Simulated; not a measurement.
## WS2 monolayer (2H): modes against uniaxial strain along a, the zigzag direction, with the width clamped

Aim: how do the optical modes of WS2 monolayer (2H) shift and split under this strain?

Method: DFT PBEsol, scalar-relativistic, plane waves, PAW; PAW set soft_1.

### 1. Set-up

The cell holds 3 atoms: 1 W and 2 S. Its edges and angles: a = 3.170 Å, b = 3.170 Å, c = 30.000 Å, α = 90.0°, β = 90.0°, γ = 120.0°. Vacuum lies along c. The height across the vacuum is the one that the program set for its solve, not the one typed.

As a file:

```cif
data_structure
_symmetry_space_group_name_H-M 'P 1'
_symmetry_Int_Tables_number 1
_cell_length_a 3.1700
_cell_length_b 3.1700
_cell_length_c 30.0000
_cell_angle_alpha 90.000
_cell_angle_beta 90.000
_cell_angle_gamma 120.000
_cell_volume 261.08
loop_
_atom_site_label
_atom_site_type_symbol
_atom_site_fract_x
_atom_site_fract_y
_atom_site_fract_z
_atom_site_occupancy
W1 W 0.33333 0.66667 0.33333 1
S2 S 0.66667 0.33333 0.38500 1
S3 S 0.66667 0.33333 0.28167 1
```

### 2. Bringing the structure to rest

The cell and atoms are relaxed, since residual forces and stress would shift the frequencies. The program lengthens the typed cell of 20.0 Å along the normal to 30.0 Å, as its cut-off of the electrostatics needs, and moves no atom.

input.yaml reads:

```yaml
crystal:
  lattice:
    - [3.17, 0.0, 0.0]
    - [-1.585, 2.7453, 0.0]
    - [0.0, 0.0, 20.0]
  atoms:
    - { symbol: W, position: [0.333333, 0.666667, 0.5] }
    - { symbol: S, position: [0.666667, 0.333333, 0.5775] }
    - { symbol: S, position: [0.666667, 0.333333, 0.4225] }
  periodic: [true, true, false]
kpoints:
  mp_grid: { grid: [12, 12, 1] }
hamiltonian:
  xc: pbesol
  pseudopotentials: { kind: paw, paw: { folder: soft_1 }, xc_functional: pbe }
scf:
  occupations: { method: gaussian, width: 0.02 }
output:
  forces: true
  stress: true
  eigenvalues: true
relax:
  adjacent_minimum: "off"
  f_tol: 0.005
  max_steps: 80
  cell: { stress_2d_tol: 0.02 }
```

Run with:

```
> dft run input.yaml --threads 4 --pin off --max-ram 16384MiB --backend cpu --events-out ev --progress --plain --runs-dir out
```

Numbers of over 12 decimals in the logs are rounded to 6 here.

The log of the run:

```text
Warning: crystal.periodic: the lattice vector that does not repeat stood 0.000° off the slab's normal, 20.000 Å along it as the deck builds it. The run solves the slab on a vector along the normal, 30.000 Å long, with every atom where it was (on the deck's vector they left 16.90 Å outside them, and the widest stretch free of ions among them is 1.55 Å). A fractional position that the run reports is one of the run's ce [...]
Warning: the atoms were moved onto the symmetric positions of the space group found under crystal.symmetry.tolerance 1.0e-5 (fractional; no operation is sought that the atoms, as they stand in a round, miss by more than twice it, and no atom is moved by as much as it), and the run uses the moved positions. Before a round's move an operation carried an atom to 4.23e-6 Å from where it should land, the largest such dist [...]
crystal.periodic: the lattice vector that does not repeat stood 0.000° off the slab's normal, 20.000 Å along it as the deck builds it. The run solves the slab on a vector along the normal, 30.000 Å long, with every atom where it was (on the deck's vector they left 16.90 Å outside them, and the widest stretch free of ions among them is 1.55 Å). A fractional position that the run reports is one of the run's cell, which [...]
Engine: dft, aarch64-unknown-linux-gnu
Pseudopotentials: kind: paw
Pseudopotential: W, paw, valence charge 14, recommended cutoff 420 eV (normal), soft_1/W.paw
Pseudopotential: S, paw, valence charge 6, recommended cutoff 420 eV (normal), soft_1/S.paw
Functional definition: PBEsol
  exchange = pbesol_x
  correlation = pbesol_c
Crystal: 3 atoms, lattice volume = 261.078 Å³
Basis set: ecut = 420 eV, 5057 PW (Γ), exchange–correlation on 48×48×432 points (8 copies of the dense FFT grid, shifted against one another)
Bands: 17, of which v1, the nominal top of the filled ones, is band 13 counted from 1 (12 counted from 0)
Symmetry: 12 space group operations
Space group: P-6m2 (ITA 187), of the structure as read, at distance tolerance 6.4e-5 Å
k-points: 19 of 144 (time reversal used)
Non-local potential: W, projectors of the file, l = 0: 3, l = 1: 2, l = 2: 2, l = 3: 1
Non-local potential: S, projectors of the file, l = 0: 2, l = 1: 2, l = 2: 1
PAW form: soft (Blöchl's): semilocal exchange-correlation on the pseudo side does not see the compensation charge
PAW frozen core: W, regenerated for the run's functional, and the local potential with it (the file was generated under x = pbe(κ = 0.804, μ = 0.219515), c = pbe(β = 0.066725))
PAW frozen core: S, regenerated for the run's functional, and the local potential with it (the file was generated under x = pbe(κ = 0.804, μ = 0.219515), c = pbe(β = 0.066725))
PAW one-centre angular grid: W, 590 points (default); XC on 64 Gauss nodes
PAW one-centre angular grid: S, 110 points (default); XC on 64 Gauss nodes
Initial density: superposition of atomic densities (neutral atoms: chi_scale 0, normalization atom)
Initial wavefunctions: pseudopotential atomic-orbital guess
Functional: x = pbesol(κ = 0.804, μ = 0.123457), c = pbesol(β = 0.046)
SCF iter   1: F=—  HF=-12030.494243 eV  |F-HF|=—  |Δ(HF+E_count)|=         —  Δρ=2.06e-2  dr2=1.27e0  ethr=3.10e-3  ⟨swp⟩=19.1  Hψ=3919  notcnv=0
preconditioner: auto → none  [insulator: Δε(μ)=1.611 eV  Ē_g=9.109 eV  σ=0.020 eV  W_gap=1.00  n_scr=16 (ndim 8)  ℏωp=9.8 eV  f_vac=0.761  D(μ)=0.00/eV (n_scr^D=0)  ε∞_Penn≈2.1]
SCF iter   2: F=—  HF=-12030.089995 eV  |F-HF|=—  |Δ(HF+E_count)|=   4.04e-1  Δρ=8.16e-3  dr2=9.95e-2  ethr=3.10e-3  ⟨swp⟩=4.7  Hψ=1008  notcnv=0
SCF iter   3: F=—  HF=-12030.071982 eV  |F-HF|=—  |Δ(HF+E_count)|=   1.80e-2  Δρ=4.15e-3  dr2=5.23e-2  ethr=3.83e-4  ⟨swp⟩=3.4  Hψ=784  notcnv=0
SCF iter   4: F=—  HF=-12030.085055 eV  |F-HF|=—  |Δ(HF+E_count)|=   1.31e-2  Δρ=3.65e-3  dr2=1.35e-1  ethr=2.01e-4  ⟨swp⟩=4.8  Hψ=871  notcnv=0  recentre
SCF iter   5: F=—  HF=-12030.063014 eV  |F-HF|=—  |Δ(HF+E_count)|=   2.20e-2  Δρ=9.83e-4  dr2=2.47e-3  ethr=2.01e-4  ⟨swp⟩=4.5  Hψ=812  notcnv=0
SCF iter   6: F=—  HF=-12030.062888 eV  |F-HF|=—  |Δ(HF+E_count)|=   1.26e-4  Δρ=1.90e-4  dr2=2.12e-4  ethr=9.49e-6  ⟨swp⟩=3.5  Hψ=734  notcnv=0
SCF iter   7: F=—  HF=-12030.062859 eV  |F-HF|=—  |Δ(HF+E_count)|=   2.88e-5  Δρ=5.66e-5  dr2=1.39e-5  ethr=8.16e-7  ⟨swp⟩=2.9  Hψ=623  notcnv=0
SCF iter   8: F=—  HF=-12030.062859 eV  |F-HF|=—  |Δ(HF+E_count)|=   7.18e-8  Δρ=6.84e-6  dr2=1.06e-7  ethr=3.85e-10  ⟨swp⟩=12.5  Hψ=2970  notcnv=0
SCF iter   9: F=-12030.062859 eV  HF=-12030.062859 eV  |F-HF|=1.57e-8  |Δ(HF+E_count)|=   2.03e-8  Δρ=2.27e-6  dr2=2.03e-8  ethr=3.85e-10  ⟨swp⟩=5.9  Hψ=1309  notcnv=0
SCF 1 converged in 9 iterations: F = -12030.062859 eV  dr2 = 2.03e-8
  greatest PAW one-centre occupation: 0.999 electrons in one spin orbital (limit 2), on the W atom at site 0 (counted from 0), in its partial waves of l = 0
relax step   1: F+E_penalty+E_count = -12030.06285940 eV  Δ(F+E_penalty+E_count) = +0.000e0 eV  max|allowed force component| = 1.663e-1 eV/Å  Δτ_max = 0.0000 Å  P = -1.036 N/m  Ω = 261.078 Å³  fix = [c, alpha, beta]  reactions: c -0.000 N/m  (9 SCF iters, dr2 threshold 1.00e-7 eV, accepted)
Crystal: 3 atoms, lattice volume = 254.493 Å³
Basis set: ecut = 420 eV, 4925 PW (Γ), exchange–correlation on 48×48×432 points (8 copies of the dense FFT grid, shifted against one another)
Initial density: handed on by an earlier stage of this run
Initial wavefunctions: those handed on with the density
iter 1 solved again at ethr=1.94e-5 eV; its pass at ethr=3.10e-3 eV (dr2=5.03e-3 eV) is discarded
SCF iter   1: F=—  HF=-12030.066986 eV  |F-HF|=—  |Δ(HF+E_count)|=         —  Δρ=1.23e-3  dr2=5.34e-3  ethr=1.94e-5  ⟨swp⟩=4.4  Hψ=3888  notcnv=0
preconditioner: auto → none  [insulator: Δε(μ)=1.969 eV  Ē_g=8.855 eV  σ=0.020 eV  W_gap=1.00  n_scr=16 (ndim 8)  ℏωp=9.9 eV  f_vac=0.764  D(μ)=0.00/eV (n_scr^D=0)  ε∞_Penn≈2.2]
SCF iter   2: F=—  HF=-12030.066424 eV  |F-HF|=—  |Δ(HF+E_count)|=   5.62e-4  Δρ=9.06e-4  dr2=6.14e-3  ethr=1.94e-5  ⟨swp⟩=3.6  Hψ=732  notcnv=0
SCF iter   3: F=—  HF=-12030.065824 eV  |F-HF|=—  |Δ(HF+E_count)|=   6.00e-4  Δρ=5.51e-4  dr2=2.20e-3  ethr=1.94e-5  ⟨swp⟩=3.8  Hψ=745  notcnv=0
SCF iter   4: F=—  HF=-12030.065505 eV  |F-HF|=—  |Δ(HF+E_count)|=   3.19e-4  Δρ=2.79e-4  dr2=4.61e-4  ethr=8.47e-6  ⟨swp⟩=1.5  Hψ=363  notcnv=0
SCF iter   5: F=—  HF=-12030.065473 eV  |F-HF|=—  |Δ(HF+E_count)|=   3.24e-5  Δρ=6.57e-5  dr2=8.50e-6  ethr=1.77e-6  ⟨swp⟩=2.9  Hψ=544  notcnv=0
SCF iter   6: F=—  HF=-12030.065467 eV  |F-HF|=—  |Δ(HF+E_count)|=   5.80e-6  Δρ=1.94e-5  dr2=1.05e-6  ethr=3.27e-8  ⟨swp⟩=3.6  Hψ=758  notcnv=0
SCF iter   7: F=-12030.065467 eV  HF=-12030.065467 eV  |F-HF|=1.02e-7  |Δ(HF+E_count)|=   5.96e-8  Δρ=6.80e-6  dr2=1.39e-7  ethr=1.15e-9  ⟨swp⟩=11.5  Hψ=2119  notcnv=0
SCF 2 converged in 7 iterations: F = -12030.065467 eV  dr2 = 1.39e-7
relax step   2: F+E_penalty+E_count = -12030.06546658 eV  Δ(F+E_penalty+E_count) = -2.607e-3 eV  max|allowed force component| = 2.153e-1 eV/Å  Δτ_max = 0.0334 Å  P = +0.504 N/m  Ω = 254.493 Å³  energy of the carried Pulay correction = +4.425e-4 eV  fix = [c, alpha, beta]  reactions: c +0.000 N/m  (7 SCF iters, dr2 threshold 3.00e-7 eV, accepted)
Crystal: 3 atoms, lattice volume = 257.223 Å³
Basis set: ecut = 420 eV, 4961 PW (Γ), exchange–correlation on 48×48×432 points (8 copies of the dense FFT grid, shifted against one another)
iter 1 solved again at ethr=4.12e-6 eV; its pass at ethr=3.10e-3 eV (dr2=1.07e-3 eV) is discarded
SCF iter   1: F=—  HF=-12030.070514 eV  |F-HF|=—  |Δ(HF+E_count)|=         —  Δρ=5.88e-4  dr2=9.47e-4  ethr=4.12e-6  ⟨swp⟩=4.5  Hψ=3743  notcnv=0
preconditioner: auto → none  [insulator: Δε(μ)=1.930 eV  Ē_g=8.848 eV  σ=0.020 eV  W_gap=1.00  n_scr=16 (ndim 8)  ℏωp=9.8 eV  f_vac=0.766  D(μ)=0.00/eV (n_scr^D=0)  ε∞_Penn≈2.2]
SCF iter   2: F=—  HF=-12030.070285 eV  |F-HF|=—  |Δ(HF+E_count)|=   2.29e-4  Δρ=2.97e-4  dr2=4.03e-4  ethr=3.64e-6  ⟨swp⟩=3.0  Hψ=545  notcnv=0
SCF iter   3: F=—  HF=-12030.070323 eV  |F-HF|=—  |Δ(HF+E_count)|=   3.80e-5  Δρ=2.69e-4  dr2=6.62e-4  ethr=1.55e-6  ⟨swp⟩=3.5  Hψ=657  notcnv=0
SCF iter   4: F=—  HF=-12030.070218 eV  |F-HF|=—  |Δ(HF+E_count)|=   1.05e-4  Δρ=9.07e-5  dr2=1.10e-5  ethr=1.55e-6  ⟨swp⟩=2.4  Hψ=476  notcnv=0
SCF iter   5: F=—  HF=-12030.070217 eV  |F-HF|=—  |Δ(HF+E_count)|=   6.46e-7  Δρ=2.01e-5  dr2=8.62e-7  ethr=4.23e-8  ⟨swp⟩=4.1  Hψ=848  notcnv=0
SCF iter   6: F=-12030.070217 eV  HF=-12030.070217 eV  |F-HF|=5.99e-8  |Δ(HF+E_count)|=   7.91e-8  Δρ=3.70e-6  dr2=7.13e-8  ethr=1.15e-9  ⟨swp⟩=11.7  Hψ=2176  notcnv=0
SCF 3 converged in 6 iterations: F = -12030.070217 eV  dr2 = 7.13e-8
relax step   3: F+E_penalty+E_count = -12030.07021688 eV  Δ(F+E_penalty+E_count) = -4.750e-3 eV  max|allowed force component| = 9.969e-3 eV/Å  Δτ_max = 0.0163 Å  P = -0.058 N/m  Ω = 257.223 Å³  energy of the carried Pulay correction = +2.577e-4 eV  fix = [c, alpha, beta]  reactions: c -0.000 N/m  (6 SCF iters, dr2 threshold 3.00e-7 eV, accepted)
[...]
relax step   4: F+E_penalty+E_count = -12030.07023149 eV  Δ(F+E_penalty+E_count) = -1.462e-5 eV  max|allowed force component| = 1.149e-3 eV/Å  Δτ_max = 0.0002 Å  P = -0.007 N/m  Ω = 257.135 Å³  energy of the carried Pulay correction = +2.636e-4 eV  fix = [c, alpha, beta]  reactions: c -0.000 N/m  (5 SCF iters, dr2 threshold 6.21e-9 eV, accepted)
Initial wavefunctions: pseudopotential atomic-orbital guess (no wavefunctions were taken with the density)
iter 1 solved again at ethr=4.18e-7 eV; its pass at ethr=3.10e-3 eV (dr2=1.09e-4 eV) is discarded
SCF iter   1: F=—  HF=-12030.069992 eV  |F-HF|=—  |Δ(HF+E_count)|=         —  Δρ=1.16e-5  dr2=5.29e-8  ethr=4.18e-7  ⟨swp⟩=6.6  Hψ=5452  notcnv=0
eigensolver tolerance schedule: the retry pair's looser diagonalisation over-reported the residual by 2055.40 of it (diagonalisation noise at 0.38 of the residual, at the tolerance the schedule requests for it); recorded, not acted on — ethr = c·dr2/N_el stays at c = 1.0e-1
preconditioner: auto → none  [insulator: Δε(μ)=1.937 eV  Ē_g=8.854 eV  σ=0.020 eV  W_gap=1.00  n_scr=16 (ndim 8)  ℏωp=9.8 eV  f_vac=0.766  D(μ)=0.00/eV (n_scr^D=0)  ε∞_Penn≈2.2]
SCF iter   2: F=—  HF=-12030.069988 eV  |F-HF|=—  |Δ(HF+E_count)|=   3.54e-6  Δρ=5.85e-6  dr2=3.62e-8  ethr=2.03e-10  ⟨swp⟩=5.9  Hψ=1191  notcnv=0
SCF iter   3: F=—  HF=-12030.069988 eV  |F-HF|=—  |Δ(HF+E_count)|=   2.07e-8  Δρ=3.96e-6  dr2=8.95e-8  ethr=1.39e-10  ⟨swp⟩=3.9  Hψ=731  notcnv=0  recentre
SCF iter   4: F=—  HF=-12030.069988 eV  |F-HF|=—  |Δ(HF+E_count)|=   1.06e-8  Δρ=1.18e-6  dr2=1.48e-9  ethr=1.39e-10  ⟨swp⟩=3.3  Hψ=565  notcnv=0
SCF iter   5: F=—  HF=-12030.069988 eV  |F-HF|=—  |Δ(HF+E_count)|=  5.91e-10  Δρ=2.69e-7  dr2=1.28e-10  ethr=5.68e-12  ⟨swp⟩=3.6  Hψ=757  notcnv=0
SCF iter   6: F=—  HF=-12030.069988 eV  |F-HF|=—  |Δ(HF+E_count)|=  2.91e-11  Δρ=8.46e-8  dr2=3.38e-11  ethr=1.00e-12  ⟨swp⟩=3.3  Hψ=637  notcnv=0
SCF iter   7: F=—  HF=-12030.069988 eV  |F-HF|=—  |Δ(HF+E_count)|=  1.27e-11  Δρ=4.04e-8  dr2=1.03e-11  ethr=1.00e-12  ⟨swp⟩=1.3  Hψ=355  notcnv=0
SCF iter   8: F=-12030.069988 eV  HF=-12030.069988 eV  |F-HF|=1.46e-11  |Δ(HF+E_count)|=  1.64e-11  Δρ=1.17e-8  dr2=3.13e-13  ethr=1.00e-12  ⟨swp⟩=10.6  Hψ=2472  notcnv=0
SCF 5 converged in 8 iterations: F = -12030.069988 eV  dr2 = 3.13e-13
relax step   5: F+E_penalty+E_count = -12030.06998811 eV  Δ(F+E_penalty+E_count) = +2.434e-4 eV  max|allowed force component| = 1.041e-3 eV/Å  Δτ_max = 0.0000 Å  P = -0.010 N/m  Ω = 257.135 Å³  fix = [c, alpha, beta]  reactions: c -0.000 N/m  stress off target by 9.80e-3 N/m on what of the cell is left free  SCF on the basis re-selected at this cell (its energy is not comparable with the rows above)  (8 SCF iters)
basis re-selected at this cell: Δ(F+E_penalty+E_count) = +2.434e-4 eV, ΔP = -0.002 N/m vs the last step (what re-selecting the basis moved, of the pressure what is left beyond the Pulay correction that the steps carried, after the strain that the cell walked since its last selection, with what the two solves' SCF thresholds leave and, on support functions, any second-order correction that the steps lacked; it is no m [...]
SCF converged after 8 iterations
Free energy (F): -12030.069988 eV
Harris-Foulkes:  -12030.069988 eV  (|F-HF|=1.46e-11)
Internal energy: -12030.069988 eV  (E = F + TS)
E sigma→0 (E₀):  -12030.069988 eV
Fermi energy:    -4.770376 eV
--- Per-component energies (eV) ---
  E_band       = -623.223935
  E_kinetic    = 634.938616
  E_local      = -44839.154740  (includes V_loc(G=0)·N_el)
  E_nonlocal   = 46.825631
  E_hartree    = 22057.526493
  E_xc         = -442.731149
  E_vxc        = -397.333862  (∫ρ·V_xc dr)
  E_paw        = -9635.711887  (= ΣΔE_a)
  E_vpaw       = -183.552673  (= ΣTr[D̂ρ^β])
  E_aug_tail   = 0.000155  (compensation charges beyond the density's cutoff)
  E_ewald      = 20147.891137
  E_core_change = 0.345757  (= ΣΔE_core)
  E_smearing   = -0.000000  (= −TS)
  E_closure    = 0.000000  (closes the sum)
  Σ components = -12030.069988   (vs F -12030.069988, Δ=0.00e0)
--- Forces (eV/Å), atoms counted from 1 ---
  atom   1  W      0.00000000     0.00000000    -0.00000000
  atom   2  S      0.00000000     0.00000000    -0.00104145
  atom   3  S      0.00000000     0.00000000     0.00104145
  max |Σ_I F_I| component: 2.78e-17 eV/Å
--- 2D stress c σ (N/m, compression-positive) ---
       -0.009799       0.000000      -0.000000
       -0.000000      -0.009799       0.000000
       -0.000000       0.000000      -0.000000
  P = ½ c Tr σ = -0.0098 N/m
--- Band table (eV; the first three rows and the last of 19) ---
  k-point 0: bands = [... 9 lower, -7.9205, -7.3088, -7.3088, -5.8637, -2.7486, -2.7486, -2.5713, -2.5713]
  k-point 1: bands = [... 9 lower, -8.3142, -7.4982, -7.1241, -5.9127, -2.8842, -2.8596, -2.6820, -2.5247]
  k-point 2: bands = [... 9 lower, -8.1451, -7.9377, -7.1266, -6.1593, -3.3431, -2.9197, -2.8546, -2.0146]
  k-point 18: bands = [... 9 lower, -9.6374, -9.0469, -8.1387, -5.7387, -3.8021, -2.4333, -1.5719, 0.0297]
--- Relaxed structure (4 steps of the walk, 4 accepted, 1 SCFs on fresh bases) ---
  F+E_penalty+E_count = -12030.06998811 eV   max|allowed force component| = 1.041e-3 eV/Å   (the final SCF, on the basis selected at the relaxed cell)
  cell:  # Å, volume = 257.1353 Å³
    - [3.145973, 0.0, 0]
    - [-1.572986, 2.724492, 0]
    - [0, 0, 30.0]
  atoms:
    - { symbol: W, position: [0.333333, 0.666667, 0.333333] }
    - { symbol: S, position: [0.666667, 0.333333, 0.385562] }
    - { symbol: S, position: [0.666667, 0.333333, 0.281104] }
```

Wall time 14 s (4 threads of Arm Neoverse V2, shared host); peak memory 0.53 GiB; 52 s of CPU time.

The steps of the relaxation:

| step | energy less that of the first step (eV) | largest force component (eV/Å) | volume (Å³) |
| --- | --- | --- | --- |
| 1 | 0.0000 | 0.1663 | 261.08 |
| 2 | -0.0026 | 0.2153 | 254.49 |
| 3 | -0.0074 | 0.0100 | 257.22 |
| 4 | -0.0074 | 0.0011 | 257.14 |
| 5* | -0.0071 | 0.0010 | 257.14 |

Relaxation steps marked * repeat the geometry before them on a plane-wave basis chosen anew for their cell, so energy and pressure can jump there.

The run keeps the 12 symmetry operations that it works with, so distortions that break them were not tested.

| cell as run | before | after | change |
| --- | --- | --- | --- |
| a (Å) | 3.170 | 3.146 | -0.8 % |
| b (Å) | 3.170 | 3.146 | -0.8 % |

The atoms that moved most (Å, along periodic axes as changes of fractional coordinates times the final cell, across vacuum about the mean position):

| atom | dx | dy | dz | length |
| --- | --- | --- | --- | --- |
| S2 | 0.000 | 0.000 | 0.017 | 0.017 |
| S3 | 0.000 | 0.000 | -0.017 | 0.017 |

The relaxed structure:

```xyz
3
Lattice="3.1460 0.0000 0.0000 -1.5730 2.7245 0.0000 0.0000 0.0000 30.0000" Properties=species:S:1:pos:R:3
W     0.0000    1.8163   10.0000
S     1.5730    0.9082   11.5669
S     1.5730    0.9082    8.4331
```

This step gave:

| Item | Value |
| --- | --- |
| gap on the k-mesh | 1.937 eV |
| area per atom | 2.857 Å² |

The relaxation ends with a largest force component of 0.0010 eV/Å.

(Part 1 of 3 ends here.)

[Logs are printed without paths, hosts, clocks, repeated set-up lines and the standing remarks that a program may print on its own settings, such as how far it seeks lower states.]

[Hosts, paths, dates, database ids (printed as entryN), source tags and the programs' standing remarks are cut or masked in the printed files.]
